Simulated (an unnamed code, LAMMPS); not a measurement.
# Glassy NaFeSi2O6 (120 atoms) in motion, part 2 of 3

Aim: follow glassy NaFeSi2O6 (120 atoms) for a short time with forces from DFT, then look at structure and electrons in the last frame.

unnamed code; Kohn-Sham DFT, PBE, PAW (set soft_2), plane waves.

The cell: 12 Fe, 12 Na, 72 O and 24 Si. The quench rate of 10 K/ps is orders of magnitude faster than experiment. The starting topology of bonds comes from the classical model. Without a Hubbard term or exact exchange, open shells on Fe are likely too delocalised. The Brillouin zone is sampled at Γ only, in a cell whose shortest periodic width is 12 Å.

So far. Step 3 (Single point at the start): The r.m.s. force component of 1.2 eV/Å sets the starting point.

### 4. Dynamics at 600 K

A Nosé–Hoover thermostat steers the temperature while disturbing the dynamics little. The time step is 1.0 fs.

input.yaml

```yaml
crystal:
  lattice:
    - [11.8563, 0.0, 0.0]
    - [0.0, 11.8563, 0.0]
    - [0.0, 0.0, 11.8563]
  atoms:
    [... the 120 atom lines of step 3 ...]
magnetization:
  spin_polarized: true
kpoints:
  mp_grid: { grid: [1, 1, 1] }
hamiltonian:
  xc: pbe
scf:
  occupations: { method: fermi_dirac, width: 0.05 }
  lower_state_search: "off"
output:
  forces: true
md:
  timestep: 1.0
  n_steps: 160
  ensemble: nvt_nose_hoover
  temperature: 600
  initial_velocities: maxwell_boltzmann
  seed: 9563
```

Command:

```console
> dft run input.yaml --threads 16 --pin off --max-ram 31232MiB --backend cpu --events-out ev --progress --plain --runs-dir out
```

Numbers of over 12 decimals in the logs are rounded to 6 here.

Output:

```text
Warning: md: disabling space-group detection — thermal motion breaks the input geometry's symmetry, so no spatial operation reduces the k-mesh or symmetrises the density; time reversal is kept, so that k and −k are solved as one point where they differ and the mesh holds both, and exact exchange and, on two spinor components, a DFT+U term hold to it where the run has them: [...]
[...]
Crystal: 120 atoms, lattice volume = 1666.662 Å³
Basis set: ecut = 420 eV, 32531 PW (Γ), exchange–correlation on 160×160×160 points (8 copies of the dense FFT grid, shifted against one another)
Bands: 564, of which v1, the nominal top of the filled ones, is band 414 counted from 1 (413 counted from 0)
Symmetry: 1 space group operations
k-points: 1
[...]
Starting moments: Σ|m| = 60 μB on 12 of 120 sites
[...]
SCF iter   1: F=—  HF=-127883.198651 eV  |F-HF|=—  |Δ(HF+E_count)|=         —  Δρ=1.80e-1 (↑1.77e-1 ↓1.80e-1)  dr2=1.49e3  dr2_m=2.09e2  M=0.123 μB ∫|m|=25.762 μB  β_m=0.30  ethr=3.10e-3  ⟨swp⟩=6.0  Hψ=4705  notcnv=0  defer=34
[...]
SCF iter  27: F=-127791.198599 eV  HF=-127791.198599 eV  |F-HF|=4.13e-8  |Δ(HF+E_count)|=   6.99e-8  Δρ=1.28e-6 (↑1.08e-6 ↓1.28e-6)  dr2=7.60e-8  dr2_m=8.96e-9  M=-0.031 μB ∫|m|=57.477 μB  ethr=1.21e-11  ⟨swp⟩=2.0  Hψ=3240  notcnv=0
SCF 1 converged in 27 iterations: F = -127791.198599 eV  dr2 = 7.60e-8
[...]
md step     0: t =     0.00 fs  T =   600.0 K  F+E_penalty+E_count = -127791.19859912 eV  E_kin = 9.229164 eV  conserved = -127781.96943520 eV  (27 SCF iters)
[... from here on, the SCF cycles and remarks between the steps are left out ...]
md step     1: t =     1.00 fs  T =   593.5 K  F+E_penalty+E_count = -127791.09823506 eV  E_kin = 9.129685 eV  conserved = -127781.96855248 eV  (13 SCF iters)
md step     2: t =     2.00 fs  T =   593.4 K  F+E_penalty+E_count = -127791.09649521 eV  E_kin = 9.127903 eV  conserved = -127781.96861476 eV  (13 SCF iters)
md step     3: t =     3.00 fs  T =   599.5 K  F+E_penalty+E_count = -127791.19164090 eV  E_kin = 9.221945 eV  conserved = -127781.96975605 eV  (13 SCF iters)
md step     4: t =     4.00 fs  T =   610.6 K  F+E_penalty+E_count = -127791.36452310 eV  E_kin = 9.392779 eV  conserved = -127781.97184189 eV  (13 SCF iters)
md step     5: t =     5.00 fs  T =   624.5 K  F+E_penalty+E_count = -127791.58087685 eV  E_kin = 9.606519 eV  conserved = -127781.97445861 eV  (13 SCF iters)
md step     6: t =     6.00 fs  T =   638.5 K  F+E_penalty+E_count = -127791.79777065 eV  E_kin = 9.820757 eV  conserved = -127781.97703865 eV  (13 SCF iters)
md step     7: t =     7.00 fs  T =   649.7 K  F+E_penalty+E_count = -127791.97234494 eV  E_kin = 9.993109 eV  conserved = -127781.97905770 eV  (13 SCF iters)
md step     8: t =     8.00 fs  T =   655.9 K  F+E_penalty+E_count = -127792.06996146 eV  E_kin = 10.089220 eV  conserved = -127781.98019182 eV  (15 SCF iters)
md step     9: t =     9.00 fs  T =   655.8 K  F+E_penalty+E_count = -127792.06945835 eV  E_kin = 10.087991 eV  conserved = -127781.98036029 eV  (16 SCF iters)
md step    10: t =    10.00 fs  T =   649.0 K  F+E_penalty+E_count = -127791.96477795 eV  E_kin = 9.983267 eV  conserved = -127781.97966463 eV  (13 SCF iters)
md step    11: t =    11.00 fs  T =   636.0 K  F+E_penalty+E_count = -127791.76366538 eV  E_kin = 9.782623 eV  conserved = -127781.97830825 eV  (13 SCF iters)
md step    12: t =    12.00 fs  T =   617.9 K  F+E_penalty+E_count = -127791.48470037 eV  E_kin = 9.504457 eV  conserved = -127781.97652889 eV  (16 SCF iters)
md step    13: t =    13.00 fs  T =   596.4 K  F+E_penalty+E_count = -127791.15371085 eV  E_kin = 9.174436 eV  conserved = -127781.97455515 eV  (16 SCF iters)
md step    14: t =    14.00 fs  T =   573.5 K  F+E_penalty+E_count = -127790.80014079 eV  E_kin = 8.821863 eV  conserved = -127781.97259871 eV  (17 SCF iters)
md step    15: t =    15.00 fs  T =   551.1 K  F+E_penalty+E_count = -127790.45362644 eV  E_kin = 8.476256 eV  conserved = -127781.97084398 eV  (14 SCF iters)
md step    16: t =    16.00 fs  T =   530.8 K  F+E_penalty+E_count = -127790.14097218 eV  E_kin = 8.164327 eV  conserved = -127781.96943715 eV  (14 SCF iters)
md step    17: t =    17.00 fs  T =   514.1 K  F+E_penalty+E_count = -127789.88374361 eV  E_kin = 7.907588 eV  conserved = -127781.96847208 eV  (13 SCF iters)
md step    18: t =    18.00 fs  T =   501.9 K  F+E_penalty+E_count = -127789.69667522 eV  E_kin = 7.720765 eV  conserved = -127781.96798631 eV  (14 SCF iters)
md step    19: t =    19.00 fs  T =   494.8 K  F+E_penalty+E_count = -127789.58698664 eV  E_kin = 7.611105 eV  conserved = -127781.96797120 eV  (13 SCF iters)
md step    20: t =    20.00 fs  T =   492.7 K  F+E_penalty+E_count = -127789.55451348 eV  E_kin = 7.578503 eV  conserved = -127781.96837925 eV  (13 SCF iters)
md step    21: t =    21.00 fs  T =   495.1 K  F+E_penalty+E_count = -127789.59244687 eV  E_kin = 7.616229 eV  conserved = -127781.96913651 eV  (14 SCF iters)
md step    22: t =    22.00 fs  T =   501.4 K  F+E_penalty+E_count = -127789.68849027 eV  E_kin = 7.712078 eV  conserved = -127781.97015466 eV  (16 SCF iters)
md step    23: t =    23.00 fs  T =   510.3 K  F+E_penalty+E_count = -127789.82634001 eV  E_kin = 7.849855 eV  conserved = -127781.97131981 eV  (14 SCF iters)
[...]
md step   153: t =   153.00 fs  T =   653.8 K  F+E_penalty+E_count = -127791.09847241 eV  E_kin = 10.056221 eV  conserved = -127781.97332275 eV  (14 SCF iters)
md step   154: t =   154.00 fs  T =   650.8 K  F+E_penalty+E_count = -127791.03642544 eV  E_kin = 10.010907 eV  conserved = -127781.97216119 eV  (15 SCF iters)
md step   155: t =   155.00 fs  T =   646.7 K  F+E_penalty+E_count = -127790.95618551 eV  E_kin = 9.947662 eV  conserved = -127781.97068853 eV  (14 SCF iters)
md step   156: t =   156.00 fs  T =   642.8 K  F+E_penalty+E_count = -127790.87889719 eV  E_kin = 9.887229 eV  conserved = -127781.96930650 eV  (15 SCF iters)
md step   157: t =   157.00 fs  T =   640.3 K  F+E_penalty+E_count = -127790.82414904 eV  E_kin = 9.848806 eV  conserved = -127781.96843495 eV  (14 SCF iters)
md step   158: t =   158.00 fs  T =   640.0 K  F+E_penalty+E_count = -127790.80439659 eV  E_kin = 9.844805 eV  conserved = -127781.96816946 eV  (15 SCF iters)
md step   159: t =   159.00 fs  T =   642.2 K  F+E_penalty+E_count = -127790.82297149 eV  E_kin = 9.878640 eV  conserved = -127781.96848651 eV  (14 SCF iters)
md step   160: t =   160.00 fs  T =   646.5 K  F+E_penalty+E_count = -127790.87437651 eV  E_kin = 9.945005 eV  conserved = -127781.96924061 eV  (15 SCF iters)
SCF converged after 15 iterations
Magnetization: 0.0280 μB (414.0140 up, 413.9860 down)
Absolute magnetization: 57.6300 μB (∫|ρ↑−ρ↓|, with the PAW one-centre terms)
[...]
Per-site moments (μB) at R_I (Å): [(3.481897, 0.742616), (3.391911, 0.754118), (-3.514539, 0.758771), (3.523148, 0.756593), (3.475623, 0.746665), [...]
Free energy (F): -127790.874377 eV
[...]
Internal energy: -127790.821879 eV  (E = F + TS)
E sigma→0 (E₀):  -127790.848128 eV
Entropy (-TS):   -0.052497 eV (-0.437 meV/atom)
Fermi energy:    4.702618 eV
[...]
--- Forces (eV/Å), atoms counted from 1 ---
  atom   1  Fe     0.98565906    -1.67377563     0.49313397
  atom   2  Fe     0.13836234    -1.51409830    -0.53091027
  atom   3  Fe     0.97647908    -1.28144114     0.39110127
  atom   4  Fe     1.68583295    -0.81827903     0.55609712
  atom   5  Fe     1.06841829    -1.06580762     0.33968369
  atom   6  Fe     0.63344890     0.85646174    -0.56722358
  atom   7  Fe    -0.03794788     0.60665124     0.64954825
  atom   8  Fe    -0.14454407    -0.31682623     0.77971250
  atom   9  Fe    -0.18931541     0.04652916     0.39131453
  atom  10  Fe     0.45323139    -0.21306600     0.84141176
  atom  11  Fe    -1.02025263    -0.61594062     0.92033533
  atom  12  Fe    -0.06091356     0.31830629     0.78590941
  atom  13  Na     0.43940924    -0.18426072    -0.34050728
  atom  14  Na     0.86730937     0.30673058     0.10913539
[...]
atom 119  Si    -1.66578437    -0.41932532    -1.68913814
  atom 120  Si     0.55296635    -0.17649395    -0.41688906
  max |Σ_I F_I| component: 8.41e-5 eV/Å
--- MD trajectory: 160 steps, t = 0.0 → 160.0 fs ---
  final state: T = 646.5 K   F+E_penalty+E_count = -127790.87437651 eV   E_kin = 9.945005 eV
  conserved energy: peak-to-peak 1.239e-2 eV (1.032e-4 eV/atom) over 160.0 fs
```

It took 50 min on 16 threads of Arm Neoverse V2, shared host; peak memory 4.9 GiB.

The program notes that it switched symmetry off.

The trajectory, sampled:

```tsv
time (fs)	T (K)	potential (meV/atom)	conserved (meV/atom)
0.0	600	0.0	0.00
11.0	636	-4.7	-0.07
21.0	495	13.4	0.00
32.0	562	5.0	-0.04
43.0	594	1.2	-0.06
53.0	540	8.4	0.01
64.0	622	-1.5	-0.05
75.0	610	0.6	-0.05
85.0	595	3.1	-0.01
96.0	642	-2.3	-0.04
107.0	584	5.9	-0.01
117.0	614	2.6	-0.04
128.0	592	6.2	-0.03
139.0	556	11.7	0.00
149.0	638	2.3	-0.04
160.0	647	2.7	0.00
```

Mean square displacement from the first frame to the last: Fe 0.15 Å², Na 0.46 Å², O 0.17 Å², Si 0.079 Å².

Mean square displacement against time lag:

```tsv
time lag (fs)	Fe (Å²)	Na (Å²)	O (Å²)	Si (Å²)
1.0	2.9e-5	5.9e-5	9.2e-5	5.2e-5
7.0	0.00140	0.00287	0.00426	0.00242
10.0	0.00282	0.00582	0.00825	0.00467
17.0	0.00775	0.0164	0.0199	0.0110
24.0	0.0145	0.0317	0.0318	0.0166
30.0	0.0214	0.0480	0.0412	0.0201
33.0	0.0251	0.0570	0.0459	0.0215
40.0	0.0343	0.0801	0.0571	0.0247
47.0	0.0442	0.105	0.0682	0.0283
50.0	0.0486	0.116	0.0725	0.0299
56.0	0.0577	0.139	0.0797	0.0329
63.0	0.0688	0.166	0.0860	0.0360
70.0	0.0799	0.193	0.0918	0.0389
73.0	0.0847	0.205	0.0946	0.0403
80.0	0.0953	0.232	0.102	0.0440
```

Over the second half of 160 fs the temperature averages 605 K with swings of 27 K r.m.s. The conserved energy stays within 0.10 meV/atom, peak to peak. From first frame to last Na has the largest mean square displacement, 0.46 Å² at the end; the farthest move is 1.09 Å. The run spans 0.16 ps, too short for its means to be equilibrium values.

### 5. Structure statistics late in the run

The g(r) is a mean over the second half.

Density 2.76 g/cm³, 13.89 Å³ an atom.

Mean of 15 frames. Pair distribution functions g(r), in bins of 0.2 Å:

```tsv
r (Å)	total	O-O	O-Si	O-Fe	O-Na	Si-Si	Si-Fe
1.50	0.56	0.00	2.37	0.00	0.00	0.00	0.00
1.70	2.78	0.00	11.13	0.94	0.00	0.00	0.00
1.90	0.81	0.00	0.05	6.67	0.00	0.00	0.00
2.10	0.33	0.00	0.00	2.08	0.66	0.00	0.00
2.30	0.38	0.03	0.00	0.66	2.46	0.00	0.00
2.50	0.75	1.29	0.00	0.39	2.02	0.00	0.00
2.70	1.56	3.66	0.02	0.36	1.40	0.00	0.26
2.90	0.93	1.67	0.08	0.16	0.95	0.80	0.81
3.10	0.97	0.99	0.16	0.36	0.90	3.36	3.10
3.30	0.95	0.84	0.43	0.71	0.65	1.90	3.15
3.50	0.86	0.69	0.98	0.62	0.49	0.02	2.54
3.70	0.91	0.71	1.32	0.94	0.70	0.11	0.83
3.90	1.00	0.69	1.67	1.22	0.87	0.38	0.32
4.10	1.11	0.70	1.81	1.57	0.91	0.82	0.50
4.30	1.19	0.83	1.78	1.63	1.08	0.80	1.02
4.50	1.08	0.89	1.21	1.67	1.41	0.67	1.03
4.70	1.03	1.05	0.86	0.95	1.52	1.59	1.01
4.90	0.99	1.23	0.66	0.77	1.16	1.77	0.62
5.10	1.06	1.40	0.71	0.84	0.86	1.94	0.83
5.30	1.06	1.44	0.92	0.68	0.73	1.31	1.14
5.50	0.94	1.08	0.85	0.80	0.70	1.10	1.34
5.70	0.87	0.87	0.76	0.92	0.72	1.09	1.08
```

(Continued in part 3 of 3.)

[Logs are printed without paths, hosts, clocks, repeated set-up lines and the standing remarks that a program may print on its own settings, such as how far it seeks lower states.]

[Hosts, paths, dates, database ids (printed as entryN), source tags and the programs' standing remarks are cut or masked in the printed files.]
